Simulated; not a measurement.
## Structural relaxation of random alloy of the tetragonal HfO2 with Si on Hf sites line, x = 0.125 (96 atoms)

Aim: bring random alloy of the tetragonal HfO2 with Si on Hf sites line, x = 0.125 (96 atoms) to a nearby minimum of the energy and see what moves.

Calculated with an electronic-structure code; Kohn-Sham DFT, PBE, PAW (set soft_2), plane waves.

### Step 1. The structure

The cell holds 96 atoms: 28 Hf, 64 O and 4 Si. Its edges and angles: a = 10.065 Å, b = 10.065 Å, c = 10.368 Å, α = 90.0°, β = 90.0°, γ = 90.0°. It derives from HfO2 (tetragonal HfO2 with Si on Hf sites) and SiO2, repeated 2×2×2. Tetragonal HfO2 with Si on Hf sites: 96 atoms, 4 of 32 Hf sites given to Si at random, cell and internal coordinates interpolated linearly between the end members (Vegard's rule); not relaxed, displaced by a Gaussian of 0.02 Å. Lattice constants are starting values near those of PBE.

Limits known from the start: The host structure and its lattice constant were typed by rule, without a check against the phase diagram. The levels lack spin–orbit coupling, which is large for the heavy elements here.

### Step 2. Single point at the start

The forces at the start show how far the geometry lies from a minimum of this functional.

Input file input.yaml:

```yaml
crystal:
  lattice:
    - [10.06521, 0.0, 0.0]
    - [0.0, 10.06521, 0.0]
    - [0.0, 0.0, 10.36848]
  atoms:
    - { symbol: Hf, position: [0.25323, 0.37378, 0.12398] }
    - { symbol: Hf, position: [0.24787, 0.12672, 0.37056] }
    - { symbol: O, position: [0.12847, 0.99849, 0.02562] }
    - { symbol: O, position: [0.1245, 0.00291, 0.27103] }
    - { symbol: O, position: [0.37436, 0.99924, 0.47719] }
    - { symbol: O, position: [0.37281, 0.99966, 0.22331] }
    - { symbol: Hf, position: [8.0e-05, 0.12616, 0.12288] }
    - { symbol: Hf, position: [0.00227, 0.37679, 0.37597] }
    - { symbol: O, position: [0.37679, 0.24864, 0.02476] }
    - { symbol: O, position: [0.37314, 0.24947, 0.27602] }
    - { symbol: O, position: [0.12363, 0.24921, 0.47367] }
    - { symbol: O, position: [0.12332, 0.24867, 0.22498] }
    - { symbol: Hf, position: [0.24778, 0.37547, 0.6282] }
    - { symbol: Hf, position: [0.25147, 0.12462, 0.87329] }
    - { symbol: O, position: [0.12352, 0.00336, 0.5251] }
    - { symbol: O, position: [0.12373, 0.00038, 0.77905] }
    - { symbol: O, position: [0.37524, 0.00123, 0.97558] }
    - { symbol: O, position: [0.3743, 0.99773, 0.72433] }
    - { symbol: Hf, position: [0.99958, 0.12617, 0.62662] }
    - { symbol: Hf, position: [0.00185, 0.37557, 0.87671] }
    - { symbol: O, position: [0.3735, 0.25249, 0.52599] }
    - { symbol: O, position: [0.37441, 0.25097, 0.77485] }
    - { symbol: O, position: [0.12725, 0.25302, 0.97922] }
    - { symbol: O, position: [0.12223, 0.24713, 0.72403] }
    - { symbol: Hf, position: [0.25032, 0.87674, 0.12561] }
    - { symbol: Hf, position: [0.24598, 0.62439, 0.3766] }
    - { symbol: O, position: [0.12546, 0.50151, 0.02457] }
    - { symbol: O, position: [0.1246, 0.50037, 0.27579] }
    - { symbol: O, position: [0.37539, 0.50024, 0.47371] }
    - { symbol: O, position: [0.37575, 0.50024, 0.22718] }
    - { symbol: Si, position: [0.00238, 0.62537, 0.12428] }
    - { symbol: Hf, position: [0.99873, 0.87584, 0.37515] }
    - { symbol: O, position: [0.37432, 0.75009, 0.0238] }
    - { symbol: O, position: [0.37639, 0.74911, 0.27736] }
    - { symbol: O, position: [0.1258, 0.75118, 0.47289] }
    - { symbol: O, position: [0.12534, 0.75147, 0.22316] }
    - { symbol: Hf, position: [0.24947, 0.87506, 0.62235] }
    - { symbol: Hf, position: [0.25063, 0.62668, 0.87334] }
    - { symbol: O, position: [0.1257, 0.49739, 0.52493] }
    - { symbol: O, position: [0.12179, 0.50223, 0.77579] }
    - { symbol: O, position: [0.37495, 0.49846, 0.97746] }
    - { symbol: O, position: [0.37891, 0.49631, 0.72738] }
    - { symbol: Si, position: [0.00323, 0.62567, 0.62269] }
    - { symbol: Hf, position: [0.00172, 0.87464, 0.87384] }
    - { symbol: O, position: [0.37256, 0.75109, 0.52653] }
    - { symbol: O, position: [0.37376, 0.75103, 0.77279] }
    - { symbol: O, position: [0.12659, 0.75009, 0.97464] }
    - { symbol: O, position: [0.1248, 0.75173, 0.72645] }
    - { symbol: Hf, position: [0.75105, 0.37527, 0.12515] }
    - { symbol: Hf, position: [0.75123, 0.12546, 0.37632] }
    - { symbol: O, position: [0.62438, 0.99516, 0.027] }
    - { symbol: O, position: [0.62935, 0.00088, 0.27481] }
    - { symbol: O, position: [0.87473, 0.99976, 0.47503] }
    - { symbol: O, position: [0.87277, 0.99897, 0.22308] }
    - { symbol: Hf, position: [0.50049, 0.12441, 0.12596] }
    - { symbol: Hf, position: [0.49965, 0.37696, 0.37541] }
    - { symbol: O, position: [0.87935, 0.24623, 0.02375] }
    - { symbol: O, position: [0.87679, 0.25502, 0.27452] }
    - { symbol: O, position: [0.62509, 0.24955, 0.47757] }
    - { symbol: O, position: [0.62443, 0.25135, 0.22438] }
    - { symbol: Hf, position: [0.74747, 0.37562, 0.62597] }
    - { symbol: Si, position: [0.75257, 0.12478, 0.87381] }
    - { symbol: O, position: [0.62612, 0.00048, 0.52554] }
    - { symbol: O, position: [0.62485, 0.00231, 0.77571] }
    - { symbol: O, position: [0.87878, 0.00221, 0.97627] }
    - { symbol: O, position: [0.87177, 0.0012, 0.72581] }
    - { symbol: Hf, position: [0.50161, 0.12708, 0.62423] }
    - { symbol: Si, position: [0.50164, 0.37388, 0.87877] }
    - { symbol: O, position: [0.87235, 0.2465, 0.52182] }
    - { symbol: O, position: [0.87323, 0.24778, 0.77877] }
    - { symbol: O, position: [0.62435, 0.24733, 0.97715] }
    - { symbol: O, position: [0.62383, 0.24754, 0.72669] }
    - { symbol: Hf, position: [0.75124, 0.87414, 0.12772] }
    - { symbol: Hf, position: [0.75026, 0.62821, 0.37597] }
    - { symbol: O, position: [0.6281, 0.50022, 0.02265] }
    - { symbol: O, position: [0.62987, 0.49892, 0.27462] }
    - { symbol: O, position: [0.87361, 0.4996, 0.47547] }
    - { symbol: O, position: [0.8754, 0.50131, 0.22846] }
    [... 12 atom lines left out ...]
    - { symbol: Hf, position: [0.50166, 0.62807, 0.62646] }
    - { symbol: Hf, position: [0.50176, 0.87326, 0.87333] }
    - { symbol: O, position: [0.87214, 0.75245, 0.52451] }
    - { symbol: O, position: [0.87778, 0.74845, 0.77416] }
    - { symbol: O, position: [0.62519, 0.75183, 0.97512] }
    - { symbol: O, position: [0.62542, 0.75003, 0.72534] }
kpoints:
  mp_grid: { grid: [2, 2, 2] }
hamiltonian:
  xc: pbe
scf:
  occupations: { method: fermi_dirac, width: 0.025 }
output:
  forces: true
```

The run is started by

```bash
> dft run input.yaml --threads 5 --pin off --max-ram 76800MiB --backend cuda --events-out ev --progress --plain --runs-dir out
```

Numbers of over 12 decimals in the logs are rounded to 6 here.

Output:

```text
Engine: dft, x86_64-unknown-linux-gnu
Pseudopotentials: kind: paw
Pseudopotential: Hf, paw, valence charge 26, recommended cutoff 420 eV (normal), Hf.paw
Pseudopotential: O, paw, valence charge 6, recommended cutoff 420 eV (normal), O.paw
Pseudopotential: Si, paw, valence charge 4, recommended cutoff 420 eV (normal), Si.paw
[... 5 lines on functional and potentials left out ...]
concurrent solve slots: 4 of 5 are kept, ahead of what memory takes: no pass of the eigensolver takes more rounds on 4
device memory: the entry about to start is reckoned to put 17.6 GiB on a device that reports 70.0 GiB free
GPU FFT provider: cuFFT
GPU libraries: cuBLAS 13.8.2, cuFFT 12.4.0, cuSOLVER 12.3.4
Crystal: 96 atoms, lattice volume = 1050.415 Å³
Basis set: ecut = 420 eV, 20527 PW (Γ), exchange–correlation on 144×144×144 points (8 copies of the dense FFT grid, shifted against one another)
Bands: 660, of which v1, the nominal top of the filled ones, is band 564 counted from 1 (563 counted from 0)
Symmetry: 1 space group operations
Space group: P1 (ITA 1), of the structure as read, at distance tolerance 1.0e-4 Å
k-points: 8
[... 7 lines on functional and potentials left out ...]
Initial density: superposition of atomic densities (neutral atoms: chi_scale 0, normalization atom), corrected by the library's trained network
Initial wavefunctions: pseudopotential atomic-orbital guess
GPU buffer pool allocated for 373248 grid points (all kernels)
GPU transforms: local potential and band sums: pruned to the plane-wave sphere, on 72×72×72
Functional: x = pbe(κ = 0.804, μ = 0.219515), c = pbe(β = 0.066725)
SCF iter   1: F=—  HF=-479198.301848 eV  |F-HF|=—  |Δ(HF+E_count)|=         —  Δρ=5.25e-3  dr2=4.23e-1  ethr=1.77e-3  ⟨swp⟩=5.8  Hψ=15942  notcnv=0  defer=481
preconditioner: auto → Resta (q_TF=auto, 2.761 Å⁻¹)  ε∞=5.7  [insulator: Δε(μ)=2.330 eV  Ē_g=17.361 eV  σ=0.025 eV  W_gap=1.00  n_scr=372 (ndim 8)  ℏωp=37.5 eV  f_vac=0.053  D(μ)=0.00/eV (n_scr^D=0)  ε∞_Penn≈5.7]
SCF iter   2: F=—  HF=-479198.240204 eV  |F-HF|=—  |Δ(HF+E_count)|=   6.16e-2  Δρ=2.75e-3  dr2=8.88e-2  ethr=3.75e-5  ⟨swp⟩=2.0  Hψ=9431  notcnv=0  defer=736
SCF iter   3: F=—  HF=-479198.232364 eV  |F-HF|=—  |Δ(HF+E_count)|=   7.84e-3  Δρ=1.21e-3  dr2=2.35e-2  ethr=7.87e-6  ⟨swp⟩=2.0  Hψ=8162  notcnv=0  defer=680
automatic band count: iteration 3 solves 653 bands in place of 660: the levels show a gap, and the empty bands left out lie too high to hold charge; the band table lists the bands solved (type scf.n_extra_bands for more)
SCF iter   4: F=—  HF=-479198.232786 eV  |F-HF|=—  |Δ(HF+E_count)|=   4.22e-4  Δρ=3.68e-4  dr2=1.54e-3  ethr=2.08e-6  ⟨swp⟩=2.0  Hψ=8184  notcnv=0  defer=680
SCF iter   5: F=—  HF=-479198.222094 eV  |F-HF|=—  |Δ(HF+E_count)|=   1.07e-2  Δρ=2.48e-4  dr2=5.78e-4  ethr=1.36e-7  ⟨swp⟩=2.0  Hψ=8160  notcnv=0  defer=680
SCF iter   6: F=—  HF=-479198.222138 eV  |F-HF|=—  |Δ(HF+E_count)|=   4.45e-5  Δρ=6.09e-5  dr2=3.68e-5  ethr=5.12e-8  ⟨swp⟩=2.0  Hψ=8160  notcnv=0  defer=680
SCF iter   7: F=—  HF=-479198.229011 eV  |F-HF|=—  |Δ(HF+E_count)|=   6.87e-3  Δρ=3.72e-5  dr2=1.32e-5  ethr=3.26e-9  ⟨swp⟩=2.0  Hψ=9056  notcnv=0  defer=680
SCF iter   8: F=—  HF=-479198.229014 eV  |F-HF|=—  |Δ(HF+E_count)|=   2.85e-6  Δρ=1.24e-5  dr2=1.78e-6  ethr=1.17e-9  ⟨swp⟩=2.0  Hψ=8944  notcnv=0  defer=680
SCF iter   9: F=—  HF=-479198.229015 eV  |F-HF|=—  |Δ(HF+E_count)|=   9.15e-7  Δρ=5.06e-6  dr2=2.66e-7  ethr=1.58e-10  ⟨swp⟩=2.0  Hψ=8920  notcnv=0  defer=680
SCF iter  10: F=-479198.229015 eV  HF=-479198.229015 eV  |F-HF|=3.85e-8  |Δ(HF+E_count)|=   9.28e-8  Δρ=3.18e-6  dr2=9.04e-8  ethr=8.87e-12  ⟨swp⟩=5.0  Hψ=19643  notcnv=0
SCF 1 converged in 10 iterations: F = -479198.229015 eV  dr2 = 9.04e-8
  greatest PAW one-centre occupation: 0.999 electrons in one spin orbital (limit 2), on the Hf atom at site 24 (counted from 0), in its partial waves of l = 0
SCF converged after 10 iterations
Free energy (F): -479198.229015 eV
Harris-Foulkes:  -479198.229015 eV  (|F-HF|=3.85e-8)
Internal energy: -479198.229015 eV  (E = F + TS)
E sigma→0 (E₀):  -479198.229015 eV
Fermi energy:    15.244418 eV
--- Per-component energies (eV) ---
  E_band       = 576.052326
  E_kinetic    = 23202.331589
  E_local      = -179003.376193  (includes V_loc(G=0)·N_el)
  E_nonlocal   = -31646.385036
  E_hartree    = 82049.476112
  E_xc         = -13352.704781
  E_vxc        = -13681.857448  (∫ρ·V_xc dr)
  E_paw        = -206127.458008  (= ΣΔE_a)
  E_vpaw       = 37606.227031  (= ΣTr[D̂ρ^β])
  E_aug_tail   = 0.159944  (compensation charges beyond the density's cutoff)
  E_ewald      = -154320.272641
  E_smearing   = -0.000000  (= −TS)
  E_closure    = 0.000000  (closes the sum)
  Σ components = -479198.229015   (vs F -479198.229015, Δ=0.00e0)
--- Forces (eV/Å), atoms counted from 1 ---
  atom   1  Hf    -0.43042981    -0.17785576     0.49339927
  atom   2  Hf     0.04007271    -0.35245920     0.77417503
  atom   3  O     -0.55120506     0.50289979    -0.22337198
  atom   4  O     -0.25853941    -0.71448553     0.51698750
  atom   5  O     -0.04753872     0.10319742    -0.58559105
  atom   6  O      0.51471693     0.21206593     0.57989622
  atom   7  Hf     0.13526846    -0.50743971     0.31042872
  atom   8  Hf    -0.75997340     0.07500821    -0.17846649
  atom   9  O      0.25566336     0.45002540    -0.25631880
  atom  10  O      0.37865351     0.37968261    -0.31237170
  atom  11  O      0.19431687     0.19398321     0.31939945
  atom  12  O      0.64599880     0.49172368     0.05109331
  atom  13  Hf     1.04055267    -0.13510069     0.17630261
  atom  14  Hf     0.05580171    -0.17940218     0.86092057
[...]
atom  95  O     -0.02339629    -0.26466419     0.01577259
  atom  96  O     -0.11495061     0.24768546     0.43967714
  max |Σ_I F_I| component: 6.90e-5 eV/Å
```

Wall time 6.4 s (1 × NVIDIA H100 80GB HBM3 with 5 threads of AMD EPYC 7R13 (Zen 3), shared host); peak memory 1.4 GiB; 8.7 s of CPU time.

The column dr2 measures how far the density is from self-consistency, as an energy; F and HF (Harris–Foulkes) agree once it is small.

That memory is the host's; the program planned up to 17.6 GiB on the GPU.

Numbers from this run:

```
free energy            : -479198.2290 eV
free energy per atom   : -4991.6482 eV/atom
SCF cycles             : 10
r.m.s. force component : 0.773 eV/Å
longest force          : 3.478 eV/Å
Fermi energy           : 15.24 eV
```

The r.m.s. force component of 0.77 eV/Å sets the starting point.

Length of the force by element:

| element | coordination | atoms | mean length of the force (eV/Å) | spread | least | most |
| --- | --- | --- | --- | --- | --- | --- |
| Hf | all | 28 | 0.801 | 0.314 | 0.333 | 1.53 |
| O | all | 64 | 1.14 | 1.02 | 0.095 | 3.48 |
| Si | all | 4 | 0.617 | 0.211 | 0.324 | 0.920 |

(Continued in part 2 of 4.)

[Logs are printed without paths, hosts, clocks, repeated set-up lines and the standing remarks that a program may print on its own settings, such as how far it seeks lower states.]

[Hosts, paths, dates, database ids (printed as entryN), source tags and the programs' standing remarks are cut or masked in the printed files.]
